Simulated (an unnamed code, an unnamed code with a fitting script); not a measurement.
# Mesh, cutoff and frequencies in RPA: ZnSe (Stilleite), part 2 of 4

Wanted: convergence and cost of the RPA correlation energy of ZnSe (Stilleite).

unnamed code; EXX+RPA on LDA, plane waves, norm-conserving pseudopotentials.

So far. Step 7 (Response cutoff, 3×3×3 mesh, cutoffs to 240 eV, 403 …): Extrapolated from these cutoffs, the correlation energy is -27.03 eV per atom (fit error 0.32); such a limit moves with the range of cutoffs. Step 8 (Bands, 3×3×3 mesh, cutoffs to 160 eV, 18 empty bands): Extrapolated from these cutoffs, the correlation energy is -23.75 eV per atom (fit error 0.44); such a limit moves with the range of cutoffs.

In doubt: RPA on norm-conserving files with a d shell is listed as unsure, so the values of those runs are not to be relied on.

### Step 9. Bands, 3×3×3 mesh, cutoffs to 160 eV, 19 empty bands, volume +5 %

Contents of input.yaml:

```yaml
crystal:
  lattice:
    - [0.0, 2.8802639959, 2.8802639959]
    - [2.8802639959, 0.0, 2.8802639959]
    - [2.8802639959, 2.8802639959, 0.0]
  atoms:
    - { symbol: Zn, position: [0.0, 0.0, 0.0] }
    - { symbol: Se, position: [0.75, 0.75, 0.75] }
kpoints:
  mp_grid: { grid: [3, 3, 3] }
hamiltonian:
  xc: lda
  pseudopotentials: { kind: nc, xc_functional: pbe }
scf:
  occupations: { method: fixed }
  lower_state_search: "off"
  convergence: { dr2_threshold: 1.0e-09 }
output:
  rpa_energy:
    ecut_chi_ladder: [96, 112, 128, 144, 160]
    long_wavelength: optical_limit
    n_empty_bands: 19
basis:
  ecutwfc: 1170.089609
  xc_grid: 3
```

Run with:

```console
$ dft run input.yaml --threads 8 --pin off --max-ram 18432MiB --backend cpu --events-out ev --progress --plain --runs-dir out
```

The log of the run:

```text
[...]
Crystal: 2 atoms, lattice volume = 47.789 Å³
Basis set: ecut = 1170.089609 eV, 4285 PW (Γ), exchange–correlation on 144×144×144 points (27 copies of the dense FFT grid, shifted against one another)
Bands: 22, of which v1, the nominal top of the filled ones, is band 18 counted from 1 (17 counted from 0)
Symmetry: 24 space group operations
[...]
k-points: 4 of 27 (time reversal used)
[...]
E_c(E_cut→∞)            =       -47.106321 ± 0.941310 eV  (E_cut^-3/2 fit over 5 rungs)
[...]
( 0.0000,  0.0000,  0.3333)    0.62973     0.052652           0.038191   0.029084
    ( 0.0000,  0.3333,  0.3333)    0.72715     0.068680           0.049438   0.038887
    ( 0.0000,  0.3333, -0.3333)    1.02835     0.117330           0.078970   0.073234
  core–valence xc dropped  : E_EXX =     -8452.316852 eV   E_EXX+RPA =     -8499.423173 eV
  core–valence xc semilocal: E_EXX =     -8889.471830 eV   E_EXX+RPA =     -8936.578151 eV
[key lines of the parts left out:]
SCF converged after 8 iterations
Free energy (F): -8969.403905 eV
Fermi energy:    7.387133 eV
```

Elapsed: 5.1 s, on 8 threads of Arm Neoverse V2, shared host; peak memory 0.47 GiB.

Numbers from this step:

* exact exchange energy: -732.5409 eV
* RPA correlation energy: -47.11 eV

Extrapolated from these cutoffs, the correlation energy is -23.55 eV per atom (fit error 0.47); such a limit moves with the range of cutoffs.

### Step 10. Bands, 3×3×3 mesh, cutoffs to 160 eV, 63 empty bands

input.yaml, the sections that differ from step 9:

```yaml
crystal:
  lattice:
    - [0.0, 2.8338, 2.8338]
    - [2.8338, 0.0, 2.8338]
    - [2.8338, 2.8338, 0.0]
  atoms:
    - { symbol: Zn, position: [0.0, 0.0, 0.0] }
    - { symbol: Se, position: [0.75, 0.75, 0.75] }
output:
  rpa_energy:
    ecut_chi_ladder: [96, 112, 128, 144, 160]
    long_wavelength: optical_limit
    n_empty_bands: 63
# kpoints, hamiltonian, scf, basis: as in step 9
```

The log of the run:

```text
[...]
Crystal: 2 atoms, lattice volume = 45.513 Å³
Basis set: ecut = 1170.089609 eV, 4111 PW (Γ), exchange–correlation on 135×135×135 points (27 copies of the dense FFT grid, shifted against one another)
Bands: 22, of which v1, the nominal top of the filled ones, is band 18 counted from 1 (17 counted from 0)
Symmetry: 24 space group operations
[...]
k-points: 4 of 27 (time reversal used)
[...]
E_c(E_cut→∞)            =       -47.261995 ± 0.875225 eV  (E_cut^-3/2 fit over 5 rungs)
[...]
( 0.0000,  0.0000,  0.3333)    0.64006     0.053419           0.043647   0.029601
    ( 0.0000,  0.3333,  0.3333)    0.73908     0.069660           0.056642   0.039562
    ( 0.0000,  0.3333, -0.3333)    1.04521     0.119116           0.093182   0.074517
  core–valence xc dropped  : E_EXX =     -8452.312124 eV   E_EXX+RPA =     -8499.574119 eV
  core–valence xc semilocal: E_EXX =     -8889.474240 eV   E_EXX+RPA =     -8936.736235 eV
[key lines of the parts left out:]
SCF converged after 8 iterations
Free energy (F): -8969.468758 eV
Fermi energy:    8.114008 eV
```

The job ended after 6.2 s (8 threads; peak memory 0.55 GiB).

This step gave:

```yaml
exact_exchange_energy: -733.1000 eV
rpa_correlation_energy: -47.26 eV
```

Extrapolated from these cutoffs, the correlation energy is -23.63 eV per atom (fit error 0.44); such a limit moves with the range of cutoffs.

### Step 11. Bands, 3×3×3 mesh, cutoffs to 160 eV, 66 empty bands, volume +5 %

input.yaml, the sections that differ from step 10:

```yaml
crystal:
  lattice:
    - [0.0, 2.8802639959, 2.8802639959]
    - [2.8802639959, 0.0, 2.8802639959]
    - [2.8802639959, 2.8802639959, 0.0]
  atoms:
    - { symbol: Zn, position: [0.0, 0.0, 0.0] }
    - { symbol: Se, position: [0.75, 0.75, 0.75] }
output:
  rpa_energy:
    ecut_chi_ladder: [96, 112, 128, 144, 160]
    long_wavelength: optical_limit
    n_empty_bands: 66
# kpoints, hamiltonian, scf, basis: as in step 10
```

The log of the run:

```text
[...]
Crystal: 2 atoms, lattice volume = 47.789 Å³
Basis set: ecut = 1170.089609 eV, 4285 PW (Γ), exchange–correlation on 144×144×144 points (27 copies of the dense FFT grid, shifted against one another)
Bands: 22, of which v1, the nominal top of the filled ones, is band 18 counted from 1 (17 counted from 0)
Symmetry: 24 space group operations
[...]
k-points: 4 of 27 (time reversal used)
[...]
E_c(E_cut→∞)            =       -46.882539 ± 0.942707 eV  (E_cut^-3/2 fit over 5 rungs)
[...]
( 0.0000,  0.0000,  0.3333)    0.62973     0.052652           0.043222   0.029089
    ( 0.0000,  0.3333,  0.3333)    0.72715     0.068680           0.056118   0.038894
    ( 0.0000,  0.3333, -0.3333)    1.02835     0.117330           0.092292   0.073245
  core–valence xc dropped  : E_EXX =     -8452.316852 eV   E_EXX+RPA =     -8499.199391 eV
  core–valence xc semilocal: E_EXX =     -8889.471830 eV   E_EXX+RPA =     -8936.354369 eV
[key lines of the parts left out:]
SCF converged after 8 iterations
Free energy (F): -8969.403905 eV
Fermi energy:    7.387133 eV
```

It took 6.4 s on 8 threads; peak memory 0.59 GiB.

This step gave:

```
exact exchange energy  : -732.5409 eV
RPA correlation energy : -46.88 eV
```

Extrapolated from these cutoffs, the correlation energy is -23.44 eV per atom (fit error 0.47); such a limit moves with the range of cutoffs.

### Step 12. k mesh, 2×2×2 mesh, cutoffs to 160 eV, 209 empty bands

input.yaml, the sections that differ from step 11:

```yaml
crystal:
  lattice:
    - [0.0, 2.8338, 2.8338]
    - [2.8338, 0.0, 2.8338]
    - [2.8338, 2.8338, 0.0]
  atoms:
    - { symbol: Zn, position: [0.0, 0.0, 0.0] }
    - { symbol: Se, position: [0.75, 0.75, 0.75] }
kpoints:
  mp_grid: { grid: [2, 2, 2] }
output:
  rpa_energy:
    ecut_chi_ladder: [96, 112, 128, 144, 160]
    long_wavelength: optical_limit
    n_empty_bands: 209
# hamiltonian, scf, basis: as in step 11
```

The log of the run:

```text
[...]
Crystal: 2 atoms, lattice volume = 45.513 Å³
Basis set: ecut = 1170.089609 eV, 4111 PW (Γ), exchange–correlation on 135×135×135 points (27 copies of the dense FFT grid, shifted against one another)
Bands: 22, of which v1, the nominal top of the filled ones, is band 18 counted from 1 (17 counted from 0)
Symmetry: 24 space group operations
[...]
k-points: 3 of 8
[...]
160.00      210.9            160.87        -39.620323
  E_c(E_cut→∞)            =       -47.685566 ± 0.863922 eV  (E_cut^-3/2 fit over 5 rungs)
[...]
( 0.0000,  0.0000,  0.5000)    0.96009     0.101083           0.091948   0.062199
    ( 0.0000,  0.5000,  0.5000)    1.10861     0.129234           0.117029   0.082867
  core–valence xc dropped  : E_EXX =     -8451.612917 eV   E_EXX+RPA =     -8499.298483 eV
  core–valence xc semilocal: E_EXX =     -8888.750082 eV   E_EXX+RPA =     -8936.435648 eV
[key lines of the parts left out:]
SCF converged after 8 iterations
Free energy (F): -8968.223199 eV
Fermi energy:    8.353521 eV
```

Run time: 4.8 s. Hardware: 8 threads; peak memory 0.71 GiB.

Numbers from this step:

- exact exchange energy: -734.2699 eV
- RPA correlation energy: -47.69 eV

Extrapolated from these cutoffs, the correlation energy is -23.84 eV per atom (fit error 0.43); such a limit moves with the range of cutoffs.

### Step 13. k mesh, 2×2×2 mesh, cutoffs to 160 eV, 219 empty bands, volume +5 %

input.yaml, the sections that differ from step 12:

```yaml
crystal:
  lattice:
    - [0.0, 2.8802639959, 2.8802639959]
    - [2.8802639959, 0.0, 2.8802639959]
    - [2.8802639959, 2.8802639959, 0.0]
  atoms:
    - { symbol: Zn, position: [0.0, 0.0, 0.0] }
    - { symbol: Se, position: [0.75, 0.75, 0.75] }
output:
  rpa_energy:
    ecut_chi_ladder: [96, 112, 128, 144, 160]
    long_wavelength: optical_limit
    n_empty_bands: 219
# kpoints, hamiltonian, scf, basis: as in step 12
```

The log of the run:

```text
[...]
Crystal: 2 atoms, lattice volume = 47.789 Å³
Basis set: ecut = 1170.089609 eV, 4285 PW (Γ), exchange–correlation on 144×144×144 points (27 copies of the dense FFT grid, shifted against one another)
Bands: 22, of which v1, the nominal top of the filled ones, is band 18 counted from 1 (17 counted from 0)
Symmetry: 24 space group operations
[...]
k-points: 3 of 8
[...]
160.00      225.9            163.02        -39.802860
  E_c(E_cut→∞)            =       -48.333459 ± 0.804774 eV  (E_cut^-3/2 fit over 5 rungs)
[...]
( 0.0000,  0.0000,  0.5000)    0.94460     0.099519           0.090546   0.061109
    ( 0.0000,  0.5000,  0.5000)    1.09073     0.127264           0.115277   0.081453
  core–valence xc dropped  : E_EXX =     -8451.673673 eV   E_EXX+RPA =     -8500.007132 eV
  core–valence xc semilocal: E_EXX =     -8888.804402 eV   E_EXX+RPA =     -8937.137861 eV
[key lines of the parts left out:]
SCF converged after 8 iterations
Free energy (F): -8968.217297 eV
Fermi energy:    7.630487 eV
```

Wall time 5 s (8 threads); peak memory 0.77 GiB.

This step gave:

```
exact exchange energy  : -733.7107 eV
RPA correlation energy : -48.33 eV
```

Extrapolated from these cutoffs, the correlation energy is -24.17 eV per atom (fit error 0.40); such a limit moves with the range of cutoffs.

### Step 14. k mesh, 4×4×4 mesh, cutoffs to 160 eV, 209 empty bands

input.yaml, the sections that differ from step 13:

```yaml
crystal:
  lattice:
    - [0.0, 2.8338, 2.8338]
    - [2.8338, 0.0, 2.8338]
    - [2.8338, 2.8338, 0.0]
  atoms:
    - { symbol: Zn, position: [0.0, 0.0, 0.0] }
    - { symbol: Se, position: [0.75, 0.75, 0.75] }
kpoints:
  mp_grid: { grid: [4, 4, 4] }
output:
  rpa_energy:
    ecut_chi_ladder: [96, 112, 128, 144, 160]
    long_wavelength: optical_limit
    n_empty_bands: 209
# hamiltonian, scf, basis: as in step 13
```

The log of the run:

```text
[...]
Crystal: 2 atoms, lattice volume = 45.513 Å³
Basis set: ecut = 1170.089609 eV, 4111 PW (Γ), exchange–correlation on 135×135×135 points (27 copies of the dense FFT grid, shifted against one another)
Bands: 22, of which v1, the nominal top of the filled ones, is band 18 counted from 1 (17 counted from 0)
Symmetry: 24 space group operations
[...]
k-points: 8 of 64 (time reversal used)
[...]
( 0.0000,  0.2500, -0.2500)    0.78391     0.076613           0.070544   0.043954
    ( 0.0000,  0.2500,  0.5000)    0.91921     0.098693           0.090333   0.059278
    ( 0.0000,  0.0000,  0.5000)    0.96009     0.102952           0.093824   0.062933
    ( 0.0000,  0.5000,  0.5000)    1.10861     0.131407           0.119212   0.083681
  core–valence xc dropped  : E_EXX =     -8452.347383 eV   E_EXX+RPA =     -8499.250595 eV
  core–valence xc semilocal: E_EXX =     -8889.517551 eV   E_EXX+RPA =     -8936.420762 eV
[key lines of the parts left out:]
SCF converged after 8 iterations
Free energy (F): -8969.697068 eV
Fermi energy:    8.046515 eV
```

Run time: 36 s. Hardware: 8 threads; peak memory 2.2 GiB.

Numbers from this step:

```
exact exchange energy  : -732.7166 eV
RPA correlation energy : -46.90 eV
```

Extrapolated from these cutoffs, the correlation energy is -23.45 eV per atom (fit error 0.45); such a limit moves with the range of cutoffs.

### Step 15. k mesh, 4×4×4 mesh, cutoffs to 160 eV, 219 empty bands, volume +5 %

input.yaml, the sections that differ from step 14:

```yaml
crystal:
  lattice:
    - [0.0, 2.8802639959, 2.8802639959]
    - [2.8802639959, 0.0, 2.8802639959]
    - [2.8802639959, 2.8802639959, 0.0]
  atoms:
    - { symbol: Zn, position: [0.0, 0.0, 0.0] }
    - { symbol: Se, position: [0.75, 0.75, 0.75] }
output:
  rpa_energy:
    ecut_chi_ladder: [96, 112, 128, 144, 160]
    long_wavelength: optical_limit
    n_empty_bands: 219
# kpoints, hamiltonian, scf, basis: as in step 14
```

The log of the run:

```text
[...]
Crystal: 2 atoms, lattice volume = 47.789 Å³
Basis set: ecut = 1170.089609 eV, 4285 PW (Γ), exchange–correlation on 144×144×144 points (27 copies of the dense FFT grid, shifted against one another)
Bands: 22, of which v1, the nominal top of the filled ones, is band 18 counted from 1 (17 counted from 0)
Symmetry: 24 space group operations
[...]
k-points: 8 of 64 (time reversal used)
[...]
( 0.0000,  0.2500, -0.2500)    0.77126     0.075493           0.069607   0.043200
    ( 0.0000,  0.2500,  0.5000)    0.90439     0.097231           0.089124   0.058246
    ( 0.0000,  0.0000,  0.5000)    0.94460     0.101358           0.092508   0.061833
    ( 0.0000,  0.5000,  0.5000)    1.09073     0.129441           0.117616   0.082262
  core–valence xc dropped  : E_EXX =     -8452.344208 eV   E_EXX+RPA =     -8499.071699 eV
  core–valence xc semilocal: E_EXX =     -8889.506926 eV   E_EXX+RPA =     -8936.234416 eV
[key lines of the parts left out:]
SCF converged after 8 iterations
Free energy (F): -8969.619373 eV
Fermi energy:    7.319378 eV
```

Wall time 39 s (8 threads); peak memory 2.3 GiB; 4.6 min of CPU time.

This step gave:

* exact exchange energy: -732.1652 eV
* RPA correlation energy: -46.73 eV

Extrapolated from these cutoffs, the correlation energy is -23.36 eV per atom (fit error 0.48); such a limit moves with the range of cutoffs.

### Step 16. Long-wave term, 3×3×3 mesh, cutoffs to 160 eV, 209 empty bands

input.yaml, the sections that differ from step 15:

```yaml
crystal:
  lattice:
    - [0.0, 2.8338, 2.8338]
    - [2.8338, 0.0, 2.8338]
    - [2.8338, 2.8338, 0.0]
  atoms:
    - { symbol: Zn, position: [0.0, 0.0, 0.0] }
    - { symbol: Se, position: [0.75, 0.75, 0.75] }
kpoints:
  mp_grid: { grid: [3, 3, 3] }
output:
  rpa_energy:
    ecut_chi_ladder: [96, 112, 128, 144, 160]
    long_wavelength: neglected
    n_empty_bands: 209
# hamiltonian, scf, basis: as in step 15
```

The log of the run:

```text
[...]
Crystal: 2 atoms, lattice volume = 45.513 Å³
Basis set: ecut = 1170.089609 eV, 4111 PW (Γ), exchange–correlation on 135×135×135 points (27 copies of the dense FFT grid, shifted against one another)
Bands: 22, of which v1, the nominal top of the filled ones, is band 18 counted from 1 (17 counted from 0)
Symmetry: 24 space group operations
[...]
k-points: 4 of 27 (time reversal used)
[...]
E_c(E_cut→∞)            =       -46.804982 ± 0.872659 eV  (E_cut^-3/2 fit over 5 rungs)
[...]
( 0.0000,  0.0000,  0.3333)    0.64006     0.053419           0.049355   0.029603
    ( 0.0000,  0.3333,  0.3333)    0.73908     0.069660           0.064236   0.039565
    ( 0.0000,  0.3333, -0.3333)    1.04521     0.119116           0.108218   0.074522
  core–valence xc dropped  : E_EXX =     -8452.721147 eV   E_EXX+RPA =     -8499.526129 eV
  core–valence xc semilocal: E_EXX =     -8889.883263 eV   E_EXX+RPA =     -8936.688245 eV
[key lines of the parts left out:]
SCF converged after 8 iterations
Free energy (F): -8969.468758 eV
Fermi energy:    8.114008 eV
```

The job ended after 14 s (8 threads; peak memory 1.4 GiB).

Numbers from this step:

| Item | Value |
| --- | --- |
| exact exchange energy | -733.5090 eV |
| RPA correlation energy | -46.80 eV |

Extrapolated from these cutoffs, the correlation energy is -23.40 eV per atom (fit error 0.44); such a limit moves with the range of cutoffs.

### Step 17. Long-wave term, 3×3×3 mesh, cutoffs to 160 eV, 219 empty bands, volume +5 %

input.yaml, the sections that differ from step 16:

```yaml
crystal:
  lattice:
    - [0.0, 2.8802639959, 2.8802639959]
    - [2.8802639959, 0.0, 2.8802639959]
    - [2.8802639959, 2.8802639959, 0.0]
  atoms:
    - { symbol: Zn, position: [0.0, 0.0, 0.0] }
    - { symbol: Se, position: [0.75, 0.75, 0.75] }
output:
  rpa_energy:
    ecut_chi_ladder: [96, 112, 128, 144, 160]
    long_wavelength: neglected
    n_empty_bands: 219
# kpoints, hamiltonian, scf, basis: as in step 16
```

The log of the run:

```text
[...]
Crystal: 2 atoms, lattice volume = 47.789 Å³
Basis set: ecut = 1170.089609 eV, 4285 PW (Γ), exchange–correlation on 144×144×144 points (27 copies of the dense FFT grid, shifted against one another)
Bands: 22, of which v1, the nominal top of the filled ones, is band 18 counted from 1 (17 counted from 0)
Symmetry: 24 space group operations
[...]
k-points: 4 of 27 (time reversal used)
[...]
E_c(E_cut→∞)            =       -46.423886 ± 0.939609 eV  (E_cut^-3/2 fit over 5 rungs)
[...]
( 0.0000,  0.0000,  0.3333)    0.62973     0.052652           0.048733   0.029092
    ( 0.0000,  0.3333,  0.3333)    0.72715     0.068680           0.063450   0.038898
    ( 0.0000,  0.3333, -0.3333)    1.02835     0.117330           0.106821   0.073252
  core–valence xc dropped  : E_EXX =     -8452.714028 eV   E_EXX+RPA =     -8499.137914 eV
  core–valence xc semilocal: E_EXX =     -8889.869006 eV   E_EXX+RPA =     -8936.292892 eV
[key lines of the parts left out:]
SCF converged after 8 iterations
Free energy (F): -8969.403905 eV
Fermi energy:    7.387133 eV
```

Wall time 15 s (8 threads); peak memory 1.4 GiB.

This step gave:

```
exact exchange energy  : -732.9381 eV
RPA correlation energy : -46.42 eV
```

Extrapolated from these cutoffs, the correlation energy is -23.21 eV per atom (fit error 0.47); such a limit moves with the range of cutoffs.

### Step 18. Response cutoff, 3×3×3 mesh, cutoffs to 340 eV, 647 empty bands

input.yaml, the sections that differ from step 17:

```yaml
crystal:
  lattice:
    - [0.0, 2.8338, 2.8338]
    - [2.8338, 0.0, 2.8338]
    - [2.8338, 2.8338, 0.0]
  atoms:
    - { symbol: Zn, position: [0.0, 0.0, 0.0] }
    - { symbol: Se, position: [0.75, 0.75, 0.75] }
output:
  rpa_energy:
    ecut_chi_ladder: [204, 238, 272, 306, 340]
    long_wavelength: optical_limit
    n_empty_bands: 647
# kpoints, hamiltonian, scf, basis: as in step 17
```

The log of the run:

```text
[...]
Crystal: 2 atoms, lattice volume = 45.513 Å³
Basis set: ecut = 1170.089609 eV, 4111 PW (Γ), exchange–correlation on 135×135×135 points (27 copies of the dense FFT grid, shifted against one another)
Bands: 22, of which v1, the nominal top of the filled ones, is band 18 counted from 1 (17 counted from 0)
Symmetry: 24 space group operations
[...]
k-points: 4 of 27 (time reversal used)
[...]
E_c(E_cut→∞)            =       -58.468760 ± 0.472628 eV  (E_cut^-3/2 fit over 5 rungs)
[...]
( 0.0000,  0.0000,  0.3333)    0.64006     0.053419           0.052636   0.029518
    ( 0.0000,  0.3333,  0.3333)    0.73908     0.069660           0.068611   0.039465
    ( 0.0000,  0.3333, -0.3333)    1.04521     0.119116           0.116982   0.074302
  core–valence xc dropped  : E_EXX =     -8452.312124 eV   E_EXX+RPA =     -8510.780884 eV
  core–valence xc semilocal: E_EXX =     -8889.474240 eV   E_EXX+RPA =     -8947.942999 eV
[key lines of the parts left out:]
SCF converged after 8 iterations
Free energy (F): -8969.468758 eV
Fermi energy:    8.114008 eV
```

The job ended after 1.9 min (8 threads; peak memory 5.3 GiB; 13 min of CPU time).

Numbers from this step:

| Property | Result |
| --- | --- |
| exact exchange energy | -733.1000 eV |
| RPA correlation energy | -58.4688 eV |

Extrapolated from these cutoffs, the correlation energy is -29.23 eV per atom (fit error 0.24); such a limit moves with the range of cutoffs.

(Continued in part 3 of 4.)

[Paths, hosts, dates, memory and timing lines, banners, echoed tables and standing remarks are left out of the program output.]

[Logs are printed without paths, hosts, clocks, repeated set-up lines and the standing remarks that a program may print on its own settings, such as how far it seeks lower states.]

[Runs of the session that timed out or met a known fault of the program may be left out.]

[Hosts, paths, dates, database ids (printed as entryN), source tags and the programs' standing remarks are cut or masked in the printed files.]
